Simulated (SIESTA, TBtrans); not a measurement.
# Transport through 7 layers of MgO(001) between V(100) leads (relaxed at zero bias, lead layers held), part 2 of 3

A study of how the conductance of 7 layers of MgO(001) between V(100) leads (relaxed at zero bias, lead layers held) changes with the level of theory. The current runs along the third cell vector; the first and last atoms are layers of the leads.

SIESTA 5.4.2 and TBtrans 5.4.2; PBE, numerical atomic orbitals (DZP), PseudoDojo norm-conserving files converted to PSML; other levels are named step by step (the session's first sound run).

So far. Step 2 (Relaxation with the leads held): The path lists 6 of the run's 7 geometries; the energy of the last one is missing from the table. From the first geometry to the last the energy changes by -0.323 eV. Step 3 (The electrode): SIESTA lists orbital radii in bohr. The longest on the lead's atoms, 7.34 bohr, is 3.88 Å, so two such orbitals overlap up to 7.77 Å; the nearest atoms of layers two apart are 10.68 Å apart.

**4. Self-consistent junction, 0 V, case PBE, DZP, periodic**

This step: PBE, numerical atomic orbitals (DZP), PseudoDojo norm-conserving files converted to PSML; periodic run of the junction (SIESTA 5.4.2).

System of this step: 7 layers of MgO(001) between V(100) leads as built, then relaxed. The cell holds 31 atoms: 17 V, 7 O and 7 Mg. Cell: a = 2.990 Å, b = 2.990 Å, c = 40.940 Å, α = 90.0°, β = 90.0°, γ = 90.0°. Regions: left electrode layer, 6 atoms (6 V); scattering region, 19 atoms (5 V, 7 O and 7 Mg); right electrode layer, 6 atoms (6 V). The structure's axis is c.

The junction runs as a periodic cell, and its Hamiltonian is saved for the transmission.

File DEV.fdf:

```
SystemLabel DEV
NumberOfAtoms 31
NumberOfSpecies 3
%block ChemicalSpeciesLabel
  1 23 V
  2 8 O
  3 12 Mg
%endblock ChemicalSpeciesLabel
LatticeConstant 1.0 Ang
%block LatticeVectors
  2.990000 0.000000 0.000000
  0.000000 2.990000 0.000000
  0.000000 0.000000 40.940000
%endblock LatticeVectors
AtomicCoordinatesFormat Ang
%block AtomicCoordinatesAndAtomicSpecies
  0.000000 0.000000 0.747500 1
  1.495000 1.495000 2.242500 1
  0.000000 0.000000 3.737500 1
  1.495000 1.495000 5.232500 1
  0.000000 0.000000 6.727500 1
  1.495000 1.495000 8.222500 1
  -0.000000 -0.000000 9.785179 1
  1.495000 1.495000 11.115066 1
  1.495000 1.495000 13.325328 2
  -0.000000 0.000000 13.294927 3
  -0.000000 -0.000000 15.466291 2
  1.495000 1.495000 15.469417 3
  1.495000 1.495000 17.602317 2
  0.000000 -0.000000 17.609609 3
  -0.000000 0.000000 19.721292 2
  1.495000 1.495000 19.718399 3
  1.495000 1.495000 21.842904 2
  -0.000000 -0.000000 21.841531 3
  -0.000000 0.000000 23.980469 2
  1.495000 1.495000 23.981231 3
  1.495000 1.495000 26.118819 2
  0.000000 -0.000000 26.161495 3
  1.495000 1.495000 28.321329 1
  0.000000 0.000000 29.645700 1
  1.495000 1.495000 31.184897 1
  0.000000 0.000000 32.717500 1
  1.495000 1.495000 34.212500 1
  0.000000 0.000000 35.707500 1
  1.495000 1.495000 37.202500 1
  0.000000 0.000000 38.697500 1
  1.495000 1.495000 40.192500 1
%endblock AtomicCoordinatesAndAtomicSpecies
XC.Functional GGA
XC.Authors PBE
PAO.BasisSize DZP
PAO.EnergyShift 0.01 Ry
PAO.SplitNorm 0.15
Mesh.Cutoff 300 Ry
ElectronicTemperature 300 K
Spin non-polarized
MaxSCFIterations 200
SCF.MustConverge true
SCF.DM.Tolerance 0.0001
SCF.H.Tolerance 0.001 eV
SCF.Mixer.Method Pulay
SCF.Mixer.Weight 0.05
SCF.Mixer.History 10
WriteMullikenPop 1
%block kgrid.MonkhorstPack
  10 0 0 0.0
  0 10 0 0.0
  0 0 2 0.0
%endblock kgrid.MonkhorstPack
%block TS.Elecs
  Left
  Right
%endblock TS.Elecs
%block TS.Elec.Left
  HS ELEC.TSHS
  DM-init bulk
  chemical-potential Left
  semi-inf-direction -A3
  electrode-position 1
  bulk true
  Eta 0.0001 eV
  Out-of-core false
  tbt.Out-of-core false
%endblock TS.Elec.Left
%block TS.Elec.Right
  HS ELEC.TSHS
  DM-init bulk
  chemical-potential Right
  semi-inf-direction +A3
  electrode-position end -1
  bulk true
  Eta 0.0001 eV
  Out-of-core false
  tbt.Out-of-core false
%endblock TS.Elec.Right
%block TS.ChemPots
  Left
  Right
%endblock TS.ChemPots
%block TS.ChemPot.Left
  mu V/2
  contour.eq
    begin
      C-Left
      T-Left
    end
%endblock TS.ChemPot.Left
%block TS.Contour.C-Left
  part circle
  from -100.0 eV + V/2 to -10 kT + V/2
  points 40
  method g-legendre
%endblock TS.Contour.C-Left
%block TS.Contour.T-Left
  part tail
  from prev to inf
  points 10
  method g-fermi
%endblock TS.Contour.T-Left
%block TS.ChemPot.Right
  mu -V/2
  contour.eq
    begin
      C-Right
      T-Right
    end
%endblock TS.ChemPot.Right
%block TS.Contour.C-Right
  part circle
  from -100.0 eV - V/2 to -10 kT - V/2
  points 40
  method g-legendre
%endblock TS.Contour.C-Right
%block TS.Contour.T-Right
  part tail
  from prev to inf
  points 10
  method g-fermi
%endblock TS.Contour.T-Right
TS.Elecs.Neglect.Principal true
TS.Contours.Eq.Pole 2.5 eV
%block TS.Contours.nEq
  neq
%endblock TS.Contours.nEq
%block TS.Contour.nEq.neq
  part line
  from -|V|/2 - 5 kT to |V|/2 + 5 kT
  delta 0.02 eV
  method mid-rule
%endblock TS.Contour.nEq.neq
Diag.ParallelOverK true
SaveElectrostaticPotential true
DM.UseSaveDM true
SolutionMethod diagon
TS.HS.Save true
```

On the command line:

```
$ OMP_NUM_THREADS=1 mpirun -n 4 siesta DEV.fdf > periodic.scf0.out
```

What it wrote:

```text
[set-up: chosen lines alone; mixer, timer, moment and ruler lines and repeats of a warning are left out throughout]
                           *  WELCOME TO SIESTA  *
reinit: Reading from file DEV.fdf
reinit: System Label: DEV
Semicore shell(s) with  8 electrons included in the valence for V
Semicore shell(s) with  8 electrons included in the valence for Mg
# WARNING: This information might be incomplete!
siesta: System type = bulk
initatomlists: Number of atoms, orbitals, and projectors:     31   477   453
redata: Spin configuration                          = none
redata: Mesh Cutoff                                 =   300.0000 Ry
redata: Max. number of SCF Iter                     =      200
Total number of electrons:   333.000000
siesta: k-grid: Number of k-points = 116
Attempting to read DM from file... Failed...
InitMesh: MESH = 32 x 32 x 432 = 442368
InitMesh: Mesh cutoff (required, used) =   300.000   307.733 Ry
[...]
iscf     Eharris(eV)        E_KS(eV)     FreeEng(eV)     dDmax    Ef(eV) dHmax(eV)
   scf:    1   -48020.957379   -48471.509505   -48471.550780  1.347898 -5.152696 83.053345
   scf:    2    -2828.886102   -34043.864717   -34043.922210  1.868219 -3.387483**********
   scf:    3   -45816.840805   -48440.809807   -48440.860654  1.705828 -4.927404112.670232
   scf:    4   -48451.717198   -48524.356779   -48524.405781  0.207393 -5.015290 73.978637
   scf:    5   -48572.301902   -48575.292518   -48575.343904  0.078735 -5.027185 19.386070
   scf:    6   -48578.125982   -48585.544901   -48585.596016  0.156030 -5.056856 21.520236
   scf:    7   -48586.112328   -48587.862312   -48587.919498  0.056789 -5.114660 27.050021
   scf:    8   -48600.914491   -48596.517151   -48596.572629  0.061650 -5.210596 12.627560
   scf:    9   -48582.114347   -48597.095451   -48597.150689  0.175007 -5.443541 21.240081
   scf:   10   -48608.789327   -48604.682268   -48604.744537  0.057807 -5.485458 11.695720
   scf:   11   -48606.047760   -48606.431325   -48606.493560  0.038872 -5.450393  2.957431
   scf:   12   -48601.903715   -48605.156818   -48605.220263  0.065897 -5.455389 11.695333
   scf:   13   -48606.225809   -48606.661057   -48606.723216  0.034096 -5.365714  3.962565
   scf:   14   -48605.913904   -48606.613594   -48606.675887  0.020497 -5.347898  4.625313
   scf:   15   -48606.665118   -48606.817838   -48606.879946  0.010966 -5.335839  1.333851
   scf:   16   -48606.841417   -48606.838484   -48606.900748  0.003904 -5.335853  0.680315
   scf:   17   -48606.862030   -48606.852628   -48606.914856  0.006747 -5.333730  0.518492
   scf:   18   -48606.859057   -48606.859218   -48606.921468  0.005425 -5.333118  0.499304
   scf:   19   -48606.860491   -48606.863700   -48606.925974  0.004199 -5.335052  0.397621
   scf:   20   -48606.863701   -48606.864608   -48606.926914  0.001516 -5.335821  0.325107
   scf:   21   -48606.866291   -48606.865707   -48606.927954  0.001780 -5.336263  0.213995
   scf:   22   -48606.868069   -48606.867116   -48606.929238  0.005782 -5.338579  0.071357
   scf:   23   -48606.867287   -48606.867255   -48606.929341  0.000989 -5.338351  0.047259
   scf:   24   -48606.867306   -48606.867284   -48606.929367  0.000176 -5.338685  0.034388
   scf:   25   -48606.867365   -48606.867328   -48606.929403  0.000397 -5.338915  0.019505
   scf:   26   -48606.867374   -48606.867355   -48606.929426  0.000363 -5.339129  0.012764
   scf:   27   -48606.867383   -48606.867376   -48606.929442  0.000458 -5.339494  0.026803
   scf:   28   -48606.867363   -48606.867375   -48606.929439  0.000201 -5.339286  0.013733
   scf:   29   -48606.867407   -48606.867396   -48606.929453  0.000510 -5.339436  0.015327
   scf:   30   -48606.867403   -48606.867399   -48606.929455  0.000071 -5.339407  0.009125
   scf:   31   -48606.867403   -48606.867402   -48606.929456  0.000024 -5.339394  0.005924
   scf:   32   -48606.867406   -48606.867404   -48606.929456  0.000043 -5.339358  0.002633
   scf:   33   -48606.867403   -48606.867403   -48606.929456  0.000020 -5.339388  0.002288
   scf:   34   -48606.867404   -48606.867404   -48606.929457  0.000017 -5.339390  0.001350
   scf:   35   -48606.867402   -48606.867403   -48606.929457  0.000049 -5.339402  0.002120
   scf:   36   -48606.867402   -48606.867403   -48606.929457  0.000027 -5.339414  0.001499
   scf:   37   -48606.867402   -48606.867402   -48606.929457  0.000013 -5.339415  0.001407
   scf:   38   -48606.867403   -48606.867402   -48606.929457  0.000008 -5.339413  0.001140
   scf:   39   -48606.867402   -48606.867402   -48606.929457  0.000035 -5.339411  0.000764
SCF Convergence by DM+H criterion
max |DM_out - DM_in|         :     0.0000345025
max |H_out - H_in|      (eV) :     0.0007641599
SCF cycle converged after 39 iterations
[...]
siesta: E_KS(eV) =           -48606.8674
[...]
Max    0.320377    constrained
[...]
siesta: Final energy (eV):
siesta:  Band Struct. =  -11339.273430
siesta:       Kinetic =   22723.475594
siesta:       Hartree =   16249.680896
siesta:         Edftu =       0.000000
siesta:       Eso     =       0.000000
siesta:    Ext. field =       0.000000
siesta:         Exch. =   -7160.089306
siesta:         Corr. =    -461.921061
siesta:     Bulk bias =       0.000000
siesta:   Exch.-corr. =   -7622.010367
siesta:  Ion-electron =  -58339.807568
siesta:       Ion-ion =  -21618.205958
siesta:       Ekinion =       0.000000
siesta: D3 dispersion =       0.000000
siesta:         Total =  -48606.867402
siesta:         Fermi =      -5.339411
siesta: Atomic forces (eV/Ang):
siesta:      1   -0.000000   -0.000000    0.066292
siesta:      2   -0.000000   -0.000000   -0.072126
siesta:      3   -0.000000   -0.000000   -0.039126
siesta:      4    0.000000   -0.000000    0.186214
siesta:      5   -0.000000    0.000000   -0.213969
siesta:      6    0.000000   -0.000000    0.320377
siesta:      7   -0.000000    0.000000    0.175799
siesta:      8   -0.000000    0.000000   -0.296277
siesta:      9   -0.000000   -0.000000   -0.041522
siesta:     10   -0.000000   -0.000000   -0.200342
siesta:     11    0.000000   -0.000000   -0.070360
siesta:     12    0.000000   -0.000000   -0.081337
siesta:     13    0.000000    0.000000   -0.030451
siesta:     14   -0.000000    0.000000   -0.079524
siesta:     15    0.000000   -0.000000   -0.015454
siesta:     16    0.000000    0.000000    0.045537
siesta:     17    0.000000    0.000000    0.012178
siesta:     18    0.000000   -0.000000    0.102436
siesta:     19    0.000000    0.000000    0.108827
siesta:     20   -0.000000   -0.000000   -0.077319
siesta:     21    0.000000   -0.000000    0.075144
siesta:     22   -0.000000    0.000000   -0.044473
siesta:     23    0.000000    0.000000    0.273262
siesta:     24    0.000000   -0.000000   -0.198160
siesta:     25   -0.000000   -0.000000   -0.033482
siesta:     26   -0.000000   -0.000000    0.078698
siesta:     27   -0.000000    0.000000   -0.222784
siesta:     28    0.000000    0.000000    0.007620
siesta:     29    0.000000   -0.000000    0.088213
siesta:     30    0.000000    0.000000   -0.060948
siesta:     31   -0.000000   -0.000000   -0.005610
siesta: ----------------------------------------
siesta:    Tot    0.000000    0.000000   -0.242666
[...]
WARNING: BASIS_ENTHALPY and BASIS_HARRIS_ENTHALPY files are deprecated. They will be removed in future releases.
[...]
Mulliken Atomic Populations:
Atom #   charge [q] valence [e]  Species
     1     0.000401   12.999599  V
     2     0.000093   12.999907  V
     3    -0.002119   13.002119  V
     4     0.002102   12.997898  V
     5     0.002279   12.997721  V
     6     0.004991   12.995009  V
     7    -0.021989   13.021989  V
     8     0.198906   12.801094  V
     9    -0.833370    6.833370  O
    10     0.664603    9.335397  Mg
    11    -0.904049    6.904049  O
    12     0.896699    9.103301  Mg
    13    -0.919146    6.919146  O
    14     0.913260    9.086740  Mg
    15    -0.923722    6.923722  O
    16     0.919209    9.080791  Mg
    17    -0.915470    6.915470  O
    18     0.912053    9.087947  Mg
    19    -0.902836    6.902836  O
    20     0.896929    9.103071  Mg
    21    -0.835097    6.835097  O
    22     0.659470    9.340530  Mg
    23     0.199635   12.800365  V
    24    -0.021760   13.021760  V
    25     0.005534   12.994466  V
    26     0.003314   12.996686  V
    27     0.002426   12.997574  V
    28    -0.003026   13.003026  V
    29     0.000536   12.999464  V
    30    -0.000241   13.000241  V
    31     0.000383   12.999617  V
--------------------
 Total    -0.000000
[...]
Job completed
Job completed
```

Elapsed: 8.2 min, on 4 MPI ranks of Arm Neoverse V1, shared host; peak memory 1.2 GiB.

This step gave:

| Quantity | Value |
| --- | --- |
| free energy | -48606.9295 eV |
| Fermi energy | -5.339 eV |
| orbitals | 477 |
| lead step | 0.009250 eV |

This run is periodic; the leads' self-energies come in only at the next step. Counted from each run's Fermi level, the end layer's on-site energies lie 0.0093 eV from those of the bulk electrode, a small step on average.

**5. T(E) at 0 V, case PBE, DZP, periodic**

This step: PBE, numerical atomic orbitals (DZP), PseudoDojo norm-conserving files converted to PSML; Hamiltonian of the periodic cell between leads' self-energies (TBtrans 5.4.2).

T(E) comes from the Green function of the saved Hamiltonian with both leads attached, energy by energy.

File TBT.fdf:

```
TS.Voltage 0 eV
TBT.HS DEV.TSHS
%block TBT.k
  18 0 0 0.0
  0 18 0 0.0
  0 0 1 0.0
%endblock TBT.k
%block TBT.Contour.line
  from -1.02 eV to 1.02 eV
  delta 0.04 eV
  method mid-rule
%endblock TBT.Contour.line
TBT.T.Bulk true
TBT.DOS.Gf true
TBT.T.Eig 0
TBT.Elecs.Eta 0.0001 eV
%include DEV.fdf
```

On the command line:

```
$ OMP_NUM_THREADS=1 mpirun -n 4 tbtrans TBT.fdf > periodic.tbt0.out
```

What it wrote:

```text
[set-up: chosen lines alone; mixer, timer, moment and ruler lines and repeats of a warning are left out throughout]
                           *  WELCOME TO TBtrans  *
reinit: Reading from file TBT.fdf
reinit: System Label: DEV
tbt: Number of transport k-points = 164
tbt: Electronic temperature (reference)             =  300.0000 K
tbt: No applied bias
tbt:           >> Electrodes <<
tbt: >> Left
tbt:   Chemical shift                               =    0.000000 eV
tbt:   Electronic temperature                       =  300.000000 K
tbt:   Electrode self-energy imaginary Eta          =  0.1000E-03 eV
tbt: >> Right
tbt:   Chemical shift                               =    0.000000 eV
tbt:   Electronic temperature                       =  300.000000 K
tbt:   Electrode self-energy imaginary Eta          =  0.1000E-03 eV
ts:              >> TBtrans contour <<
 Left principal cell is perfect!
 Right principal cell is perfect!
Region (19): [A]-device
  [ 7 -- 25 ]
  [ 1 -- 6 ]
  [ 26 -- 31 ]
  [ 22 -- 25 ]
Region (4): [TRI] device region
tbt: [memory] sum of electrode and sparse: 12.629 MB
tbt: Estimated file size of DEV.TBT.nc: 15.326 MB
[...]
Currents (ensure entire Fermi function window):
Left -> Right, V [V] / I [A]:  0.00000     V /  0.00000     A
Left -> Right, V [V] / P [W]:  0.00000     V /  0.00000     W
```

Run time: 5.3 min. Hardware: 4 MPI ranks; peak memory 0.22 GiB.

Numbers from this step:

```
transmission at the Fermi level : 2.20e-7
open channels of the lead       : 2.537
conductance                     : 5.22e-7 G₀
conductance per area            : 4.52e8 S/m²
```

One spin. Table of transmission by energy, zero at the Fermi level:

```tsv
energy (eV)	transmission
-1.000	4.3e-7
-0.920	5.2e-7
-0.880	4.6e-7
-0.800	4.0e-7
-0.720	2.2e-7
-0.640	1.8e-7
-0.600	1.8e-7
-0.520	1.6e-7
-0.440	1.8e-7
-0.360	1.7e-7
-0.320	1.7e-7
-0.240	1.9e-7
-0.160	2.5e-7
-0.120	2.2e-7
-0.040	2.0e-7
0.000	2.2e-7
0.040	1.0e-6
0.120	5.8e-7
0.160	7.8e-7
0.240	0.00249
0.320	3.3e-5
0.360	1.4e-5
0.440	2.4e-7
0.520	8.9e-7
0.600	4.2e-6
0.640	1.0e-5
0.720	5.8e-5
0.800	0.00965
0.880	0.00603
0.920	0.0130
1.000	0.00888
```

At the mean Fermi level; k in fractions of b1, b2. Transmission by k, the first 40 of 164 rows:

```tsv
k1	k2	weight	t
-0.4444	0	0.006173	2.87e-8
-0.3889	0	0.006173	1.65e-8
-0.3333	0	0.006173	4.46e-9
-0.2778	0	0.006173	5.86e-8
-0.2222	0	0.006173	7.66e-7
-0.1667	0	0.006173	2.45e-6
-0.1111	0	0.006173	1.36e-6
-0.05556	0	0.006173	4.37e-8
0	0	0.003086	3.34e-14
0.5	0	0.003086	1.57e-8
-0.4444	0.05556	0.006173	1.64e-8
-0.3889	0.05556	0.006173	1.02e-8
-0.3333	0.05556	0.006173	3.05e-8
-0.2778	0.05556	0.006173	1.72e-7
-0.2222	0.05556	0.006173	3.76e-7
-0.1667	0.05556	0.006173	9.15e-7
-0.1111	0.05556	0.006173	9.39e-7
-0.05556	0.05556	0.006173	3.53e-11
0	0.05556	0.006173	4.37e-8
0.05556	0.05556	0.006173	3.53e-11
0.1111	0.05556	0.006173	9.39e-7
0.1667	0.05556	0.006173	9.15e-7
0.2222	0.05556	0.006173	3.76e-7
0.2778	0.05556	0.006173	1.72e-7
0.3333	0.05556	0.006173	3.05e-8
0.3889	0.05556	0.006173	1.02e-8
0.4444	0.05556	0.006173	1.64e-8
0.5	0.05556	0.006173	9.68e-9
-0.4444	0.1111	0.006173	1.15e-8
-0.3889	0.1111	0.006173	2.84e-8
-0.3333	0.1111	0.006173	4.81e-8
-0.2778	0.1111	0.006173	4.50e-8
-0.2222	0.1111	0.006173	1.24e-7
-0.1667	0.1111	0.006173	1.39e-7
-0.1111	0.1111	0.006173	4.20e-7
-0.05556	0.1111	0.006173	9.39e-7
0	0.1111	0.006173	1.36e-6
0.05556	0.1111	0.006173	9.39e-7
0.1111	0.1111	0.006173	4.20e-7
0.1667	0.1111	0.006173	1.39e-7
```

Mulliken DOS an atom, one spin over height of the atomic layer and energy from the Fermi level.

log10 of the mean of each cell in states/eV; the least values stand at a floor. Values, 12 rows by 12 columns:
```
-0.6 -0.6 -2.0 -2.2 -2.4 -2.4 -2.5 -2.2 -2.0 -0.5 -1.3  1.0
-0.7 -0.5 -2.1 -2.4 -2.6 -2.5 -2.6 -2.5 -2.1 -0.4 -1.1 -0.2
-0.5 -0.3 -2.1 -3.1 -4.3 -4.2 -4.3 -3.2 -2.1 -0.3 -1.0 -0.1
-0.2  0.1 -1.5 -2.8 -4.4 -4.4 -4.4 -2.7 -1.5  0.2 -0.4  0.0
-0.1  0.2 -1.3 -2.6 -4.1 -4.4 -4.2 -2.7 -1.5  0.1 -0.4  0.0
-0.1 -0.3 -1.7 -3.0 -4.2 -4.4 -4.3 -3.1 -1.7 -0.3 -0.4  0.0
 0.2 -0.2 -1.5 -2.9 -4.3 -4.4 -4.2 -3.0 -1.6 -0.2 -0.2  0.1
 0.1 -0.1 -1.4 -2.7 -4.0 -4.4 -4.1 -2.7 -1.4  0.1  0.1  0.3
 0.1 -0.1 -1.6 -2.9 -4.1 -4.4 -4.2 -3.0 -1.6 -0.2 -0.2  0.1
 0.2 -0.2 -1.7 -3.2 -4.2 -4.4 -4.1 -3.1 -1.6 -0.2 -0.1  0.4
 0.1 -0.1 -1.7 -3.1 -4.1 -4.4 -4.0 -3.2 -1.6 -0.2 -0.1  0.2
 0.0 -0.1 -1.7 -3.3 -4.0 -4.4 -3.9 -2.3 -1.0  0.4  0.5  0.5
```
Columns: height of the atomic layer (Å) from 9.79 to 31.2 (not evenly spaced); rows upwards: energy from the Fermi level (eV) from -1 to 1.

One spin. Table of open channels of the lead by energy, zero at the Fermi level:

energy (eV), open channels of the lead and a bar from the least value:
```
   -1.000       1.92 ###############
   -0.960       1.92 ###############
   -0.880       2.02 #################
   -0.840       2.19 ###################
   -0.800       2.13 ##################
   -0.720       2.22 ####################
   -0.680       2.34 ######################
   -0.640       2.31 #####################
   -0.560       2.15 ###################
   -0.520       2.30 #####################
   -0.440       2.18 ###################
   -0.400       2.28 #####################
   -0.360       2.50 ########################
   -0.280       2.75 ############################
   -0.240       2.85 ##############################
   -0.200       2.82 ##############################
   -0.120       2.77 #############################
   -0.080       2.76 #############################
   -0.040       2.62 ##########################
    0.000       2.54 #########################
    0.040       2.39 #######################
    0.080       2.38 ######################
    0.120       2.23 ####################
    0.200       2.03 #################
    0.240       1.98 ################
    0.280       1.91 ###############
    0.360       1.50 ########
    0.400       1.29 #####
    0.440       1.23 ####
    0.520       1.20 ###
    0.560       1.20 ###
    0.640       1.09 #
    0.680       1.09 #
    0.720       1.05 #
    0.800       1.08 #
    0.840       1.10 ##
    0.880       1.07 #
    0.960       1.05 #
    1.000       1.01
```

One spin; device region. Density of states, device against energy, zero at the Fermi level; read off at these points:

```tsv
energy (eV)	density of states, device (states/eV)
-1.000	4.94
-0.960	24.6
-0.920	4.97
-0.880	11.2
-0.800	4.76
-0.720	5.27
-0.600	7.30
-0.520	5.54
-0.440	4.60
-0.320	13.0
-0.240	5.22
-0.160	4.51
-0.040	4.78
0.000	3.54
0.040	3.50
0.160	3.24
0.240	7.92
0.320	5.44
0.400	7.94
0.440	3.21
0.520	2.25
0.600	2.08
0.720	1.63
0.800	1.80
0.920	1.65
0.960	39.5
1.000	1.51
```

The conductance is 5.2e-7 G0. That is a thermal mean; T at the Fermi level itself gives 2.2e-7 G0, and T(E) is not smooth near it. The layers next to the electrodes carry up to 3.1 times the density of states of their neighbours, as a mean over the energy window, which a clean join to the bulk electrodes would not give, so these densities of states aren't the junction's own. In two junctions of this kind that were run again with their own Hamiltonian in the electrode layers, the excess vanished and the conductance moved by 4 and 5 % (one of them with a smaller broadening too); single k-points can move more. By hand: With G0 = 2e²/h = 77.48 µS, G = 5.2e-7 × 77.48 µS = 4.0e-5 µS, a resistance of 24.7 GΩ a cell. Per area that is a resistance of 2212 Ω µm². The largest transmission lies at k = (0.50, 0.50), 2.9e-6.

[end of part 2 of 3]

[Logs are printed without paths, hosts, clocks, repeated set-up lines and the standing remarks that a program may print on its own settings, such as how far it seeks lower states.]

[Hosts, paths, dates, database ids (printed as entryN), source tags and the programs' standing remarks are cut or masked in the printed files.]

[The hand estimate by Mott's formula is printed only where it lies within 25 % of the full integral.]
